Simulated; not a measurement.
# Angle-resolved view of BN on SnS2, part 4 of 4

Aim: the bands of BN on SnS2, sorted by sheet, and how their edges line up. Spin–orbit coupling is left out of the bands unless a step names it.

DFT, PBEsol, plane-wave PAW, default files, scalar-relativistic.

So far, gap on the k-mesh (eV): step 2 (unfolding onto the small cell) 0.789; step 3 (unfolding onto the lower sheet) 0.789.

**4. Other settings: scf.initial_density.chi_scale = 0.3**

This step: DFT, PBEsol, plane-wave PAW, default files, scalar-relativistic; changed: scf.initial_density.chi_scale = 0.3.

Some settings are changed to see whether the read-outs move.

Contents of input.yaml:

```yaml
crystal:
  lattice:
    - [7.428406258, 0.0, 0.0]
    - [-3.714203129, 6.4331885291, 0.0]
    - [0.0, 0.0, 20.272064295]
  atoms:
    - { symbol: "N", position: [0.055666963, 0.2778257114, 0.6511759497] }
    - { symbol: "N", position: [0.0555410671, 0.6110665822, 0.6503747351] }
    - { symbol: "N", position: [0.0555410699, 0.9444589301, 0.6503750899] }
    - { symbol: "N", position: [0.3889124397, 0.2778093229, 0.6539017054] }
    - { symbol: "N", position: [0.3889123943, 0.6110876057, 0.6539020429] }
    - { symbol: "N", position: [0.3889334178, 0.9444589329, 0.6503747351] }
    - { symbol: "N", position: [0.7221743029, 0.2778256971, 0.6511752518] }
    - { symbol: "N", position: [0.7221906771, 0.6110875603, 0.6539017054] }
    - { symbol: "N", position: [0.7221742886, 0.944333037, 0.6511759497] }
    - { symbol: B, position: [0.1668082174, 0.1667390841, 0.6516554718] }
    - { symbol: B, position: [0.1668082181, 0.5000538818, 0.6516553937] }
    - { symbol: B, position: [0.1666717627, 0.8333282373, 0.6501832098] }
    - { symbol: B, position: [0.4999461117, 0.1667390958, 0.6516550573] }
    - { symbol: B, position: [0.5000050682, 0.4999949318, 0.6542432208] }
    - { symbol: B, position: [0.4999461182, 0.8331917819, 0.6516553937] }
    - { symbol: B, position: [0.8333384198, 0.1666615802, 0.6504553266] }
    - { symbol: B, position: [0.8332609042, 0.5000538883, 0.6516550573] }
    - { symbol: B, position: [0.8332609159, 0.8331917826, 0.6516554718] }
    - { symbol: S, position: [0.3328352224, 0.1656686424, 0.4930229414] }
    - { symbol: S, position: [0.3328353177, 0.6671646823, 0.4930228909] }
    - { symbol: S, position: [0.8333339958, 0.1666660042, 0.4931077105] }
    - { symbol: S, position: [0.8343313576, 0.6671647776, 0.4930229414] }
    - { symbol: Sn, position: [0.1665920773, 0.3332950589, 0.4219744468] }
    - { symbol: Sn, position: [0.1666672829, 0.8333327171, 0.4214823371] }
    - { symbol: Sn, position: [0.6667049031, 0.3332950969, 0.4219744881] }
    - { symbol: Sn, position: [0.6667049411, 0.8334079227, 0.4219744468] }
    - { symbol: S, position: [-0.000265299, 0.000265299, 0.3505073082] }
    - { symbol: S, position: [-0.0002654279, 0.4994674632, 0.3505073189] }
    - { symbol: S, position: [0.5005325368, 0.0002654279, 0.3505073189] }
    - { symbol: S, position: [0.5000007067, 0.4999992933, 0.3507972831] }
kpoints:
  mp_grid: { grid: [6, 6, 1] }
scf:
  occupations: { method: fermi_dirac, width: 0.02 }
  n_extra_bands: 24
  initial_density: { chi_scale: 0.3 }
hamiltonian:
  xc: pbesol
  pseudopotentials: { kind: paw }
output:
  forces: true
  write_potential: true
  volumetric_format: []
  dos:
    projected:
      site_lists:
        upper: [0, 1, 2, 3, 4, 5, 6, 7, 8, 9, 10, 11, 12, 13, 14, 15, 16, 17]
        lower: [18, 19, 20, 21, 22, 23, 24, 25, 26, 27, 28, 29]
    de: 0.05
    e_range: [-30, 12]
    method: { smearing: { sigma: 0.12, scheme: gaussian } }
efield:
  axis: 3
  dipole_correction: true
```

Started as:

```bash
$ dft run input.yaml --threads 8 --pin off --max-ram 20480MiB --backend cpu --events-out ev --progress --plain --runs-dir out
```

Numbers of over 12 decimals in the logs are rounded to 6 here.

What it wrote:

```text
[...]
Crystal: 30 atoms, lattice volume = 968.768 Å³
Basis set: ecut = 420 eV, 18895 PW (Γ), exchange–correlation on 100×100×288 points (8 copies of the dense FFT grid, shifted against one another)
Bands: 112, of which v1, the nominal top of the filled ones, is band 88 counted from 1 (87 counted from 0)
Symmetry: 6 space group operations
[...]
k-points: 7 of 36 (time reversal used)
[...]
SCF iter   1: F=—  HF=-35703.815297 eV  |F-HF|=—  |Δ(HF+E_count)|=         —  Δρ=5.73e-2  dr2=5.04e1  ethr=3.10e-3  p=-0.011 e·Å  D=-2.01e-3 V/Å  ΔV_dip=0.04 eV  dr2_dipole=1.51e-2  V_vac-E_F(+/−)=8.20/8.16 eV  ⟨swp⟩=9.0  Hψ=4142  notcnv=0  defer=55
[...]
SCF iter  11: F=-35686.901361 eV  HF=-35686.901361 eV  |F-HF|=1.96e-8  |Δ(HF+E_count)|=   3.42e-8  Δρ=1.38e-6  dr2=1.41e-8  ethr=5.68e-11  p=0.061 e·Å  D=1.14e-2 V/Å  ΔV_dip=-0.23 eV  dr2_dipole=3.10e-10  V_vac-E_F(+/−)=5.49/5.72 eV  ⟨swp⟩=26.1  Hψ=8354  notcnv=0
SCF 1 converged in 11 iterations: F = -35686.901361 eV  dr2 = 1.41e-8
[...]
SCF converged after 11 iterations
Free energy (F): -35686.901361 eV
[...]
Internal energy: -35686.901361 eV  (E = F + TS)
E sigma→0 (E₀):  -35686.901361 eV
Fermi energy:    -0.174627 eV
Dipole field:    D = 0.011369 V/Å  (p = 0.060865 e·Å, saw-weighted, corrected)
Work function:   Φ+ = 5.4875 eV   Φ− = 5.7180 eV
[...]
--- Forces (eV/Å), atoms counted from 1 ---
  atom   1  N      0.00040396     0.00023322     0.02465366
  atom   2  N     -0.00000000     0.00489157     0.02114091
  atom   3  N      0.00423622    -0.00244578     0.02114091
  atom   4  N     -0.00000000    -0.00024914     0.02526676
  atom   5  N     -0.00021576     0.00012457     0.02526676
  atom   6  N     -0.00423622    -0.00244578     0.02114091
  atom   7  N     -0.00040396     0.00023322     0.02465366
  atom   8  N      0.00021576     0.00012457     0.02526676
  atom   9  N     -0.00000000    -0.00046645     0.02465366
  atom  10  B     -0.00077310     0.00089069     0.02955307
  atom  11  B      0.00038481    -0.00111487     0.02955307
  atom  12  B      0.00000000     0.00000000     0.03286103
  atom  13  B      0.00077310     0.00089069     0.02955307
  atom  14  B      0.00000000     0.00000000     0.03930982
  atom  15  B      0.00115791     0.00022418     0.02955307
  atom  16  B      0.00000000     0.00000000     0.02255442
  atom  17  B     -0.00038481    -0.00111487     0.02955307
  atom  18  B     -0.00115791     0.00022418     0.02955307
  atom  19  S      0.00000000    -0.00140723    -0.01385918
  atom  20  S     -0.00121869     0.00070361    -0.01385918
  atom  21  S      0.00000000     0.00000000    -0.00939680
  atom  22  S      0.00121869     0.00070361    -0.01385918
  atom  23  Sn     0.00072541     0.00041882    -0.05567665
  atom  24  Sn    -0.00000000    -0.00000000    -0.05541656
  atom  25  Sn    -0.00072541     0.00041882    -0.05567665
  atom  26  Sn    -0.00000000    -0.00083763    -0.05567665
  atom  27  S     -0.00020214     0.00011671    -0.05257095
  atom  28  S     -0.00000000    -0.00023341    -0.05257095
  atom  29  S      0.00020214     0.00011671    -0.05257095
  atom  30  S     -0.00000000    -0.00000000    -0.05404007
  max |Σ_I F_I| component: 5.39e-5 eV/Å
--- Band table (eV; the first three rows and the last of 7) ---
  k-point 0: bands = [... 84 lower, -1.5109, -1.5109, -0.5668, -0.5668, 0.2226, 0.2226, 0.2337, 0.9230, ... 20 higher]
  k-point 1: bands = [... 84 lower, -1.5673, -1.4221, -0.7219, -0.7168, 0.3511, 0.5219, 0.5313, 1.2325, ... 20 higher]
  k-point 2: bands = [... 84 lower, -1.4993, -1.3769, -1.1051, -1.0917, 0.6963, 1.1047, 1.1163, 1.4760, ... 20 higher]
  k-point 6: bands = [... 84 lower, -1.5323, -1.3382, -1.2601, -1.2582, 1.4226, 1.4655, 1.4749, 1.5014, ... 20 higher]
```

Run time: 21 s. Hardware: 8 threads of Arm Neoverse V1, shared host; peak memory 3.2 GiB; 2.7 min of CPU time.

Side by side:

```
                             quantity  this run  base run  difference
ionisation potential, upper face (eV)    5.8798    5.8799     -1.0e-4
               gap on the k-mesh (eV)   0.78944   0.78944      7.5e-6
```

The ionisation potential, upper vacuum level less the lowest empty level (Kohn–Sham affinity) and gap on the k-mesh move by 0.00 eV at most against the base run, and the converged energy is the same to the last digits.

**5. Results**

| Item | Value |
| --- | --- |
| least gap of the main run, on its meshes and path | 0.79 eV |
| ionisation potential, upper and lower face | 5.88 and 6.11 eV |
| strongest listed peak within 13 eV of the zero, at 1486.7 eV | 11.8 eV binding, mostly S 3s |
| strongest listed peak within 13 eV of the zero, at 21.2 eV | 1.2 eV binding, led by S 3p |

In words: BN on SnS2 has a gap of 0.79 eV. At 21.2 eV the valence spectrum has its highest listed peaks within 10.2 eV at 1.2 eV (mixed, S 3p leading), 2.7 eV (N 2p), 3.3 eV (N 2p), 4.0 eV (N 2p) and 4.6 eV (N 2p). At 1486.7 eV the valence spectrum has its highest listed peaks within 13 eV at 1.1 eV (S 3p), 2.7 eV (S 3p), 4.7 eV (mixed, S 3p leading), 7.4 eV (Sn 5s) and 11.8 eV (S 3s), and the deeper Sn 4d line at 21.4 eV is higher still (without the spin–orbit splitting that a measurement shows). The shell named is the one with most of the intensity, cross sections included, not always the one with most states there. In the main run, from 1486.7 eV towards hard X-rays the S 3s share grows by 15 points, as its cross section falls more slowly with photon energy than those of the shells it gains on. With unfolded onto the lower sheet's zone, the ionisation potential stays within 0.02 eV. Semilocal functionals put filled localised shells such as Sn 4d too near the top of the filled states. Spin–orbit coupling is left out, which matters for the heavy atoms here. Semilocal Kohn–Sham gaps are too small. Each sheet is strained by 1.02 % to share the cell, which shifts its band edges from those of the free sheet. Unfolded onto one sheet's zone, the other sheet's bands appear as copies of varying weight, since they don't share its period.

[Logs are printed without paths, hosts, clocks, repeated set-up lines and the standing remarks that a program may print on its own settings, such as how far it seeks lower states.]

[Hosts, paths, dates, database ids (printed as entryN), source tags and the programs' standing remarks are cut or masked in the printed files.]

[Maps of the electrostatic potential energy from the program leave out the sawtooth potential of an applied field or a dipole correction, so their vacuum need not be flat; work functions include it.]
